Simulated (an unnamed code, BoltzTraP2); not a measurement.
System: Ca2C (invented, antifluorite type), space group Fm-3m.

It takes space group Fm-3m (No. 225, cubic). The conventional cell has a = 6.117 Å, b = 6.117 Å, c = 6.117 Å, α = 90.00°, β = 90.00°, γ = 90.00°. C has 8 Ca at 2.65 Å nearest. Ca has 4 C at 2.65 Å nearest. Farther neighbours are not listed.

```xyz
3
Lattice="0.0000 3.0584 3.0584 3.0584 0.0000 3.0584 3.0584 3.0584 0.0000" Properties=species:S:1:pos:R:3 pbc="T T T"
C     0.0000    0.0000    0.0000
Ca    1.5292    1.5292    1.5292
Ca    4.5877    4.5877    4.5877
```

Method: DFT LDA, scalar-relativistic, plane waves, PAW (unnamed code). Settings: cutoff 420 eV, 10×10×10 k-mesh, fixed occupations. The continuum model cannot tell whether a carrier traps itself on a few atoms, as holes do in many halides and oxides. Semilocal functionals usually give gaps that are too small, and light masses that are too light along with them. The structure was built on a prototype and is not known to exist; its stability against other structures was not tested.

Predict the ε₀ (ions relaxed, fixed cell).

Cubic symmetry reduces a second-rank tensor to one number. Polar modes add to the electronic screening, so the static value lies above ε∞ (16.38 on average), here by 24.14. The ε₀ (ions relaxed, fixed cell) is isotropic, 40.51.

ε₀ (ions relaxed, fixed cell):

```
40.51  0.00  0.00
 0.00 40.51  0.00
 0.00  0.00 40.51
```

Measured cost of this study's runs, whether or not they are used above (Ca2C, 3 atoms), all on 2 threads of Arm Neoverse N1, shared host:

| program | run | level | charge | k-mesh | cutoff | dense mesh | runs | wall time |
| --- | --- | --- | --- | --- | --- | --- | --- | --- |
| unnamed code | SCF | LDA | 0 | 6×6×6 to 8×8×8 | 420 eV | – | 2 | 0.77 to 1.2 s each |
| unnamed code | cell relaxation | LDA | 0 | 6×6×6 to 10×10×10 | 420 eV | – | 3 | 3.1 to 5.4 s each |
| unnamed code | SCF, dense-mesh levels and bands, from a saved state | LDA | 0 | 10×10×10 | 420 eV | 16×16×16 | 1 | 6.6 s |
| unnamed code | SCF and states at listed k-points, from a saved state | LDA | 0 | 10×10×10 | 420 eV | – | 1 | 6.5 s |
| BoltzTraP2 | BoltzTraP2 interpolation and integration | LDA | 0 | – | – | 16×16×16 | 1 | 5.4 s |
| unnamed code | SCF and states at listed k-points | LDA | 0 | 8×8×8 | 420 eV | – | 4 | 1.8 to 3.2 s each |
| unnamed code | relaxation of atoms and states at listed k-points | LDA | 0 | 8×8×8 | 420 eV | – | 2 | 8.7 to 8.9 s each |
| unnamed code | SCF (altered settings) | LDA | +4 | 8×8×8 | 420 eV | – | 1 | 3.6 s |
| unnamed code | DFPT phonons | LDA | 0 | 10×10×10 | 420 eV | – | 1 | 98 s |
| unnamed code | SCF | BLYP | 0 | 10×10×10 | 420 eV | – | 1 | 2.5 s |
| unnamed code | SCF, dense-mesh levels and bands, from a saved state | BLYP | 0 | 10×10×10 | 420 eV | 16×16×16 | 1 | 6.3 s |
| unnamed code | SCF and states at listed k-points, from a saved state | BLYP | 0 | 10×10×10 | 420 eV | – | 1 | 6.3 s |
| BoltzTraP2 | BoltzTraP2 interpolation and integration | BLYP | 0 | – | – | 16×16×16 | 1 | 8 s |

[Launcher and loader lines and one remark on files are left out of these logs.]

[Logs are printed without paths, hosts, clocks, repeated set-up lines and the standing remarks that a program may print on its own settings, such as how far it seeks lower states.]

[Hosts, paths, dates, database ids (printed as entryN), source tags and the programs' standing remarks are cut or masked in the printed files.]
